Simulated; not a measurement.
## Simulated STM of Cu(110)-(2x1)-Pb, longbridge site

Aim: Tersoff-Hamann images and vacuum spectra of Cu(110)-(2x1)-Pb, longbridge site.

Calculated with an electronic-structure code; plane-wave DFT, PBE, built-in PAW, in the first sound run; inputs show where later runs differ.

This is a report of a sequence of runs, with most program output left out.

## Step 1: Set-up

The cell holds 11 atoms: 10 Cu and 1 Pb. Its edges and angles: a = 3.610 Å, b = 5.105 Å, c = 24.292 Å, α = 90.0°, β = 90.0°, γ = 90.0°. Vacuum lies along c.

## Step 2: Relaxation

The structure is relaxed first, because levels and dipoles at a surface follow the positions of the outer atoms.

The input, input.yaml:

```yaml
crystal:
  lattice:
    - [3.61, 0.0, 0.0]
    - [0.0, 5.1053109602, 0.0]
    - [0.0, 0.0, 24.2915202365]
  atoms:
    - { symbol: Cu, position: [0.0, 0.0, 0.349916346] }
    - { symbol: Cu, position: [0.0, 0.5, 0.349916346] }
    - { symbol: Cu, position: [0.5, 0.25, 0.4024584565] }
    - { symbol: Cu, position: [0.5, 0.75, 0.4024584565] }
    - { symbol: Cu, position: [0.0, 0.0, 0.455000567] }
    - { symbol: Cu, position: [0.0, 0.5, 0.455000567] }
    - { symbol: Cu, position: [0.5, 0.25, 0.5075426774] }
    - { symbol: Cu, position: [0.5, 0.75, 0.5075426774] }
    - { symbol: Cu, position: [0.0, 0.0, 0.5600847879] }
    - { symbol: Cu, position: [0.0, 0.5, 0.5600847879] }
    - { symbol: Pb, position: [0.5, 0.0, 0.650083654] }
kpoints:
  mp_grid: { grid: [8, 6, 1] }
hamiltonian:
  xc: pbe
scf:
  occupations: { method: fermi_dirac, width: 0.1 }
  convergence: { dr2_threshold: 1.0e-08 }
efield:
  axis: 3
  dipole_correction: true
  ramp_position: 0.97
  ramp_width: 0.06
relax:
  f_tol: 0.015
  max_steps: 90
  constraints: [{ sites: [0, 1, 2, 3] }]
output:
  write_potential: true
  write_density: true
  volumetric_format: npy
```

Command:

```bash
dft run input.yaml --threads 4 --pin off --max-ram 6144MiB --backend cpu --events-out ev --progress --plain --runs-dir out
```

Run time: 3.2 min. Hardware: 4 threads of Arm Neoverse V2, shared host; peak memory 1.8 GiB.

Relaxation path:

| step | energy less that of the first step (eV) | largest force component (eV/Å) |
| --- | --- | --- |
| 1 | 0.0000 | 0.9468 |
| 2 | -0.1617 | 0.5138 |
| 3 | -0.2276 | 0.2926 |
| 4 | -0.2341 | 0.1263 |
| 5 | -0.2368 | 0.0057 |

The run keeps the 4 symmetry operations that it works with, so distortions that break them were not tested.

The atoms that moved most (Å):

| atom | dx | dy | dz | length |
| --- | --- | --- | --- | --- |
| Pb11 | 0.000 | 0.000 | -0.412 | 0.412 |
| Cu9 | 0.000 | 0.000 | -0.156 | 0.156 |
| Cu10 | 0.000 | 0.000 | 0.086 | 0.086 |
| Cu5 | 0.000 | 0.000 | -0.053 | 0.053 |
| Cu8 | 0.000 | -0.021 | 0.033 | 0.039 |
| Cu7 | 0.000 | 0.021 | 0.033 | 0.039 |
| Cu6 | 0.000 | 0.000 | 0.019 | 0.019 |

This step gave:

```yaml
energy_at_zero_smearing: -78155.0042 eV
work_function_upper_face: 3.698 eV
work_function_lower_face: 4.174 eV
dipole_along_the_normal: 0.04847 e·Å
step_between_the_vacuum_levels: -0.4759 eV
```

The relaxation took 5 steps and lowered the energy by 0.24 eV; the largest force on the free atoms ends at 0.0057 eV/Å.

The work function of the upper face is 3.70 eV.

## Step 3: Band densities for the images

This step: plane-wave DFT, PBE, built-in PAW; Tersoff-Hamann images.

In the Tersoff-Hamann model the current follows the density of the states between the Fermi level and the bias, at the tip's place. That density is a faint tail, so the mesh is dense, empty bands are added and converged tightly, and narrow windows give the spectrum.

The input, input.yaml:

```yaml
crystal:
  lattice:
    - [3.61, 0.0, 0.0]
    - [0.0, 5.1053109602, 0.0]
    - [0.0, 0.0, 24.2915202365]
  atoms:
    - { symbol: Cu, position: [0.0, 0.0, 0.349916346] }
    - { symbol: Cu, position: [0.0, 0.5, 0.349916346] }
    - { symbol: Cu, position: [0.5, 0.25, 0.4024584565] }
    - { symbol: Cu, position: [0.5, 0.75, 0.4024584565] }
    - { symbol: Cu, position: [0.0, 0.0, 0.4528268102] }
    - { symbol: Cu, position: [0.0, 0.5, 0.4557871993] }
    - { symbol: Cu, position: [0.5, 0.2541268236, 0.5089030041] }
    - { symbol: Cu, position: [0.5, 0.7458731764, 0.5089030041] }
    - { symbol: Cu, position: [0.0, 0.0, 0.5536451925] }
    - { symbol: Cu, position: [0.0, 0.5, 0.5636273668] }
    - { symbol: Pb, position: [0.5, 0.0, 0.6331267544] }
kpoints:
  mp_grid: { grid: [16, 12, 1] }
hamiltonian:
  xc: pbe
scf:
  occupations: { method: fermi_dirac, width: 0.05 }
  convergence: { dr2_threshold: 1.0e-09 }
  n_extra_bands: 23
efield:
  axis: 3
  dipole_correction: true
  ramp_position: 0.97
  ramp_width: 0.06
output:
  band_densities:
    - { e_range: [-0.1, 0] }
    - { e_range: [-0.5, 0] }
    - { e_range: [-1.0, 0] }
    - { e_range: [0, 0.1] }
    - { e_range: [0, 0.5] }
    - { e_range: [0, 1.0] }
    - { e_range: [-2.0, -1.8] }
    - { e_range: [-1.8, -1.6] }
    - { e_range: [-1.6, -1.4] }
    - { e_range: [-1.4, -1.2] }
    - { e_range: [-1.2, -1.0] }
    - { e_range: [-1.0, -0.8] }
    - { e_range: [-0.8, -0.6] }
    - { e_range: [-0.6, -0.4] }
    - { e_range: [-0.4, -0.2] }
    - { e_range: [-0.2, 0.0] }
    - { e_range: [0.0, 0.2] }
    - { e_range: [0.2, 0.4] }
    - { e_range: [0.4, 0.6] }
    - { e_range: [0.6, 0.8] }
    - { e_range: [0.8, 1.0] }
    - { e_range: [1.0, 1.2] }
    - { e_range: [1.2, 1.4] }
    - { e_range: [1.4, 1.6] }
    - { e_range: [1.6, 1.8] }
    - { e_range: [1.8, 2.0] }
  band_residual_tolerance: 0.0001
  dos: { projected: true, e_range: [-5, 4] }
  write_potential: true
  write_density: true
  volumetric_format: npy
```

Wall time 3.3 min (4 threads); peak memory 3.8 GiB; 13 min of CPU time.

This step gave:

```
energy at zero smearing        : -78155.0248 eV
work function, upper face      : 3.721 eV
work function, lower face      : 4.182 eV
dipole along the normal        : 0.04691 e·Å
decay constant at -0.1 V       : 1.056 Å⁻¹
decay constant at -0.5 V       : 1.106 Å⁻¹
decay constant at -1 V         : 1.133 Å⁻¹
decay constant at +0.1 V       : 1.075 Å⁻¹
decay constant at +0.5 V       : 0.9382 Å⁻¹
decay constant at +1 V         : 0.9572 Å⁻¹
step between the vacuum levels : -0.4606 eV
```

Tip height over the top atom over a1 and a2. Constant current at the density 5.024e-06 e/Å^3, sample bias +0.1 V.

Values in Å, 12 rows by 16 columns, each cell a mean:
```
3.39 3.40 3.44 3.49 3.54 3.58 3.61 3.62 3.63 3.62 3.60 3.56 3.52 3.47 3.43 3.40
3.40 3.41 3.45 3.49 3.53 3.57 3.60 3.61 3.62 3.61 3.59 3.56 3.52 3.48 3.43 3.41
3.41 3.42 3.45 3.48 3.52 3.55 3.57 3.59 3.59 3.58 3.56 3.54 3.50 3.47 3.44 3.42
3.41 3.42 3.44 3.46 3.49 3.52 3.54 3.55 3.55 3.55 3.53 3.51 3.48 3.45 3.43 3.41
3.39 3.40 3.42 3.44 3.46 3.48 3.50 3.51 3.51 3.50 3.49 3.47 3.45 3.43 3.41 3.40
3.38 3.39 3.40 3.42 3.44 3.46 3.48 3.49 3.49 3.48 3.47 3.46 3.44 3.42 3.40 3.39
3.39 3.40 3.41 3.43 3.45 3.47 3.49 3.50 3.50 3.50 3.48 3.47 3.45 3.42 3.40 3.39
3.40 3.41 3.43 3.45 3.48 3.50 3.52 3.53 3.54 3.53 3.52 3.49 3.47 3.44 3.42 3.41
3.41 3.42 3.45 3.48 3.51 3.54 3.56 3.58 3.58 3.57 3.56 3.53 3.50 3.47 3.44 3.42
3.41 3.42 3.45 3.49 3.53 3.56 3.59 3.60 3.61 3.60 3.58 3.55 3.51 3.48 3.44 3.41
3.39 3.41 3.44 3.49 3.54 3.58 3.60 3.62 3.63 3.62 3.60 3.56 3.52 3.47 3.43 3.40
3.38 3.40 3.44 3.49 3.54 3.58 3.61 3.63 3.63 3.62 3.60 3.56 3.52 3.47 3.42 3.39
```
Columns: a1 from 0 to 0.96; rows upwards: a2 from 0 to 0.944.

Tip height over the top atom over a1 and a2. Constant current at the density 2.319e-04 e/Å^3, sample bias +1 V.

Ten even steps from '_' (3.07 Å) to '@' (3.75 Å):
```
########%%%%%%@@@@@@@@@@@@@@@@@@@@@@@@%%%%%%######
##########%%%%%%%%@@@@@@@@@@@@@@@@%%%%%%%%########
********########%%%%%%%%%%%%%%%%%%%%########******
++++++++********####################********++++++
==========++++++********************++++++========
::::::------========++++++++++++========------::::
........::::::------------------------::::::......
________......::::::::::::::::::::::::......______
__________........::::::::::::::::........________
________......::::::::::::::::::::::::......______
........::::::------------------------::::::......
::::::------========++++++++++++========------::::
==========++++++********************++++++========
++++++++********####################********++++++
********########%%%%%%%%%%%%%%%%%%%%########******
##########%%%%%%%%@@@@@@@@@@@@@@@@%%%%%%%%########
########%%%%%%@@@@@@@@@@@@@@@@@@@@@@@@%%%%%%######
######%%%%%%%%@@@@@@@@@@@@@@@@@@@@@@@@%%%%%%%%####
```
Columns: a1 from 0 to 0.96; rows upwards: a2 from 0 to 0.944.

Tip height over the top atom over a1 and a2. Constant current at the density 3.579e-05 e/Å^3, sample bias -0.5 V.

Values in Å, 12 rows by 16 columns, each cell a mean:
```
3.53 3.55 3.57 3.60 3.63 3.66 3.68 3.69 3.69 3.69 3.67 3.65 3.62 3.59 3.56 3.54
3.50 3.51 3.53 3.56 3.59 3.62 3.64 3.65 3.65 3.65 3.63 3.61 3.58 3.55 3.52 3.51
3.43 3.44 3.46 3.48 3.51 3.53 3.55 3.57 3.57 3.56 3.55 3.53 3.50 3.47 3.45 3.43
3.35 3.36 3.38 3.40 3.42 3.45 3.46 3.47 3.48 3.47 3.46 3.44 3.41 3.39 3.37 3.35
3.26 3.26 3.28 3.30 3.32 3.34 3.35 3.36 3.36 3.36 3.35 3.33 3.31 3.29 3.27 3.26
3.22 3.22 3.24 3.25 3.27 3.29 3.30 3.31 3.31 3.31 3.30 3.28 3.26 3.25 3.23 3.22
3.24 3.25 3.26 3.28 3.30 3.32 3.33 3.34 3.35 3.34 3.33 3.31 3.29 3.27 3.26 3.25
3.31 3.32 3.33 3.36 3.38 3.40 3.42 3.43 3.43 3.42 3.41 3.39 3.37 3.35 3.33 3.31
3.41 3.42 3.44 3.46 3.49 3.51 3.53 3.54 3.55 3.54 3.53 3.50 3.48 3.45 3.43 3.41
3.47 3.48 3.51 3.53 3.56 3.59 3.61 3.62 3.62 3.62 3.60 3.58 3.55 3.52 3.50 3.48
3.53 3.54 3.56 3.59 3.62 3.65 3.67 3.68 3.69 3.68 3.67 3.64 3.61 3.58 3.55 3.53
3.55 3.56 3.58 3.61 3.64 3.67 3.69 3.70 3.71 3.70 3.69 3.66 3.63 3.60 3.57 3.55
```
Columns: a1 from 0 to 0.96; rows upwards: a2 from 0 to 0.944.

Tip height over the top atom over a1 and a2. Constant current at the density 7.822e-05 e/Å^3, sample bias -1 V.

Values in Å, 12 rows by 16 columns, each cell a mean:
```
3.55 3.56 3.59 3.62 3.65 3.69 3.71 3.72 3.72 3.72 3.70 3.67 3.64 3.61 3.58 3.56
3.50 3.52 3.54 3.57 3.61 3.64 3.66 3.67 3.68 3.67 3.65 3.63 3.60 3.56 3.53 3.51
3.41 3.42 3.44 3.47 3.51 3.53 3.56 3.57 3.57 3.56 3.55 3.52 3.49 3.46 3.43 3.41
3.31 3.32 3.34 3.37 3.40 3.43 3.45 3.46 3.46 3.45 3.44 3.42 3.39 3.36 3.33 3.31
3.19 3.20 3.22 3.24 3.27 3.29 3.31 3.32 3.32 3.32 3.30 3.28 3.26 3.23 3.21 3.19
3.14 3.15 3.16 3.18 3.21 3.23 3.25 3.26 3.26 3.25 3.24 3.22 3.20 3.18 3.15 3.14
3.17 3.18 3.20 3.22 3.25 3.27 3.29 3.30 3.30 3.29 3.28 3.26 3.24 3.21 3.19 3.18
3.26 3.27 3.29 3.31 3.34 3.37 3.39 3.40 3.40 3.40 3.38 3.36 3.33 3.31 3.28 3.26
3.39 3.40 3.42 3.45 3.48 3.51 3.53 3.54 3.55 3.54 3.52 3.50 3.47 3.44 3.41 3.39
3.47 3.48 3.51 3.54 3.57 3.60 3.62 3.64 3.64 3.63 3.62 3.59 3.56 3.53 3.50 3.48
3.54 3.55 3.58 3.61 3.65 3.68 3.70 3.71 3.72 3.71 3.69 3.67 3.63 3.60 3.57 3.55
3.56 3.58 3.60 3.64 3.67 3.70 3.72 3.74 3.74 3.73 3.72 3.69 3.66 3.62 3.59 3.57
```
Columns: a1 from 0 to 0.96; rows upwards: a2 from 0 to 0.944.

Density over a1 and a2. Constant height 3.5 Å over the top atom, sample bias -1 V.

Values in units of 1e-4 e/Å³, 12 rows by 16 columns, each cell a mean:
```
0.9 0.9 1.0 1.0 1.1 1.2 1.3 1.4 1.4 1.3 1.3 1.2 1.1 1.0 0.9 0.9
0.8 0.8 0.9 0.9 1.0 1.1 1.1 1.2 1.2 1.2 1.1 1.1 1.0 0.9 0.8 0.8
0.6 0.7 0.7 0.7 0.8 0.8 0.9 0.9 0.9 0.9 0.9 0.8 0.8 0.7 0.7 0.7
0.5 0.5 0.6 0.6 0.6 0.7 0.7 0.7 0.7 0.7 0.7 0.7 0.6 0.6 0.6 0.5
0.4 0.4 0.4 0.5 0.5 0.5 0.5 0.5 0.5 0.5 0.5 0.5 0.5 0.5 0.4 0.4
0.4 0.4 0.4 0.4 0.4 0.5 0.5 0.5 0.5 0.5 0.5 0.5 0.4 0.4 0.4 0.4
0.4 0.4 0.4 0.5 0.5 0.5 0.5 0.5 0.5 0.5 0.5 0.5 0.5 0.4 0.4 0.4
0.5 0.5 0.5 0.5 0.6 0.6 0.6 0.6 0.6 0.6 0.6 0.6 0.6 0.5 0.5 0.5
0.6 0.6 0.7 0.7 0.8 0.8 0.8 0.9 0.9 0.9 0.8 0.8 0.7 0.7 0.6 0.6
0.7 0.8 0.8 0.9 0.9 1.0 1.0 1.1 1.1 1.1 1.0 1.0 0.9 0.8 0.8 0.7
0.9 0.9 0.9 1.0 1.1 1.2 1.3 1.3 1.3 1.3 1.2 1.2 1.1 1.0 0.9 0.9
0.9 0.9 1.0 1.1 1.2 1.3 1.4 1.4 1.4 1.4 1.3 1.2 1.1 1.0 1.0 0.9
```
Columns: a1 from 0 to 0.96; rows upwards: a2 from 0 to 0.944.

Local density of states 4 A over the top atom against energy, zero at the Fermi level; values in e/(Å³ eV):

| energy (eV) | mean over the cell | over Pb (atom 11) | over Cu (atom 9) |
| --- | --- | --- | --- |
| -1.90 | 8.6e-6 | 1.8e-5 | 1.1e-5 |
| -1.70 | 4.7e-6 | 1.0e-5 | 5.5e-6 |
| -1.50 | 4.5e-6 | 7.8e-6 | 5.2e-6 |
| -1.30 | 2.1e-5 | 3.4e-5 | 2.7e-5 |
| -1.10 | 2.5e-5 | 4.8e-5 | 3.4e-5 |
| -0.90 | 3.1e-5 | 5.9e-5 | 3.9e-5 |
| -0.70 | 2.4e-5 | 4.2e-5 | 3.1e-5 |
| -0.50 | 3.1e-5 | 4.7e-5 | 3.4e-5 |
| -0.30 | 1.8e-5 | 2.7e-5 | 2.0e-5 |
| -0.10 | 2.3e-5 | 3.1e-5 | 2.5e-5 |
| -0.05 | 3.0e-5 | 4.4e-5 | 3.4e-5 |
| 0.05 | 1.7e-5 | 2.1e-5 | 1.4e-5 |
| 0.10 | 1.6e-5 | 1.8e-5 | 1.2e-5 |
| 0.30 | 1.5e-4 | 2.1e-4 | 1.8e-4 |
| 0.50 | 1.7e-4 | 2.6e-4 | 2.1e-4 |
| 0.70 | 7.8e-5 | 1.3e-4 | 9.4e-5 |
| 0.90 | 4.3e-5 | 5.6e-5 | 3.8e-5 |
| 1.10 | 9.2e-5 | 1.4e-4 | 1.2e-4 |
| 1.30 | 1.7e-4 | 2.8e-4 | 2.4e-4 |
| 1.50 | 1.9e-4 | 2.0e-4 | 1.9e-4 |
| 1.70 | 2.8e-4 | 3.5e-4 | 3.1e-4 |
| 1.90 | 1.9e-4 | 2.2e-4 | 1.8e-4 |

States from 0 to 1 eV. Planar mean of the window's density against height over the top atom:

| height over the top atom (Å) | planar mean of the window's density (e/Å³) |
| --- | --- |
| 1.50 | 0.00792 |
| 1.75 | 0.00537 |
| 2.00 | 0.00354 |
| 2.25 | 0.00229 |
| 2.50 | 0.00147 |
| 2.75 | 9.3e-4 |
| 3.00 | 5.9e-4 |
| 3.25 | 3.7e-4 |
| 3.50 | 2.3e-4 |
| 3.75 | 1.4e-4 |
| 4.00 | 8.9e-5 |
| 4.25 | 5.5e-5 |
| 4.50 | 3.4e-5 |
| 4.75 | 2.1e-5 |
| 5.00 | 1.3e-5 |
| 5.25 | 7.9e-6 |
| 5.50 | 4.8e-6 |
| 5.75 | 3.0e-6 |
| 6.00 | 1.8e-6 |
| 6.25 | 1.1e-6 |
| 6.50 | 6.9e-7 |
| 6.75 | 4.3e-7 |
| 7.00 | 2.7e-7 |

Projected DOS per atom over height of the atomic layer and energy from the Fermi level. Layers: Cu2 Cu2 Cu2 Cu2 Cu2 Pb from below.

Values in states/eV, 22 rows by 6 columns, each cell a mean:
```
0.06 0.05 0.06 0.11 0.16 0.60
0.07 0.07 0.08 0.12 0.20 0.63
0.14 0.13 0.12 0.12 0.18 0.60
0.10 0.11 0.13 0.12 0.15 0.60
0.18 0.15 0.14 0.17 0.19 0.73
0.23 0.15 0.15 0.15 0.17 0.72
0.23 0.15 0.15 0.16 0.17 0.80
0.21 0.18 0.13 0.14 0.15 0.74
0.36 0.30 0.20 0.26 0.20 1.26
0.21 0.22 0.19 0.17 0.17 0.71
0.29 0.27 0.28 0.25 0.21 0.83
0.37 0.29 0.34 0.33 0.27 0.85
0.74 0.38 0.59 0.41 0.52 0.90
6.24 3.56 3.15 2.57 2.36 0.31
5.24 3.27 3.36 3.80 4.88 0.50
4.09 2.79 2.98 3.26 3.52 0.61
3.61 3.83 4.27 4.02 3.96 0.58
2.35 3.24 2.41 2.77 2.64 0.31
1.30 2.95 1.95 2.40 3.30 0.34
0.77 2.40 2.44 2.62 2.06 0.31
0.65 1.30 2.00 1.52 0.87 0.22
0.26 0.66 1.02 0.85 0.55 0.12
```
Columns: height of the atomic layer (Å) from 8.5 to 15.4 (not evenly spaced); rows upwards: energy from the Fermi level (eV) from -4.97 to 3.92.

Band density in the cb plane at fractional x = 0.500, with atoms of Cu and Pb within 0.2 Å of it.

Ten steps, logarithmic in the rise over the least value, from '0' (0.00 × 1e-2 Å⁻³) to '9' (3.70 × 1e-2 Å⁻³), each cell a mean:
```
00123344444332333344444355343210000000000000
00122344454332344434444333343210000000000000
00122334687332368733444444432110000000000000
00122333797223379833334444332100000000000000
00122333575333357643333333221100000000000000
00122333443333344332222222211000000000000000
00122333333333444332222221110000000000000000
00122333333333444332222222111000000000000000
00122333454333345432222332211000000000000000
00122333697333379743333333321100000000000000
00122333797223379833344444432110000000000000
00122344575332356633444433443210000000000000
00123344444332333334444344343210000000000000
00123344443332333444443455333210000000000000
```
Columns run along c (16.0 Å, from fractional 0.27 to 0.93 of the cell), rows up along b (5.1 Å). Atoms in or near the plane, at fractional coordinates: Cu at (0.40, 0.25), Cu at (0.40, 0.75), Cu at (0.51, 0.25), Cu at (0.51, 0.75), Pb at (0.63, 0.00).

(Part 1 of 2 ends here.)

[Logs are printed without paths, hosts, clocks, repeated set-up lines and the standing remarks that a program may print on its own settings, such as how far it seeks lower states.]

[Hosts, paths, dates, database ids (printed as entryN), source tags and the programs' standing remarks are cut or masked in the printed files.]
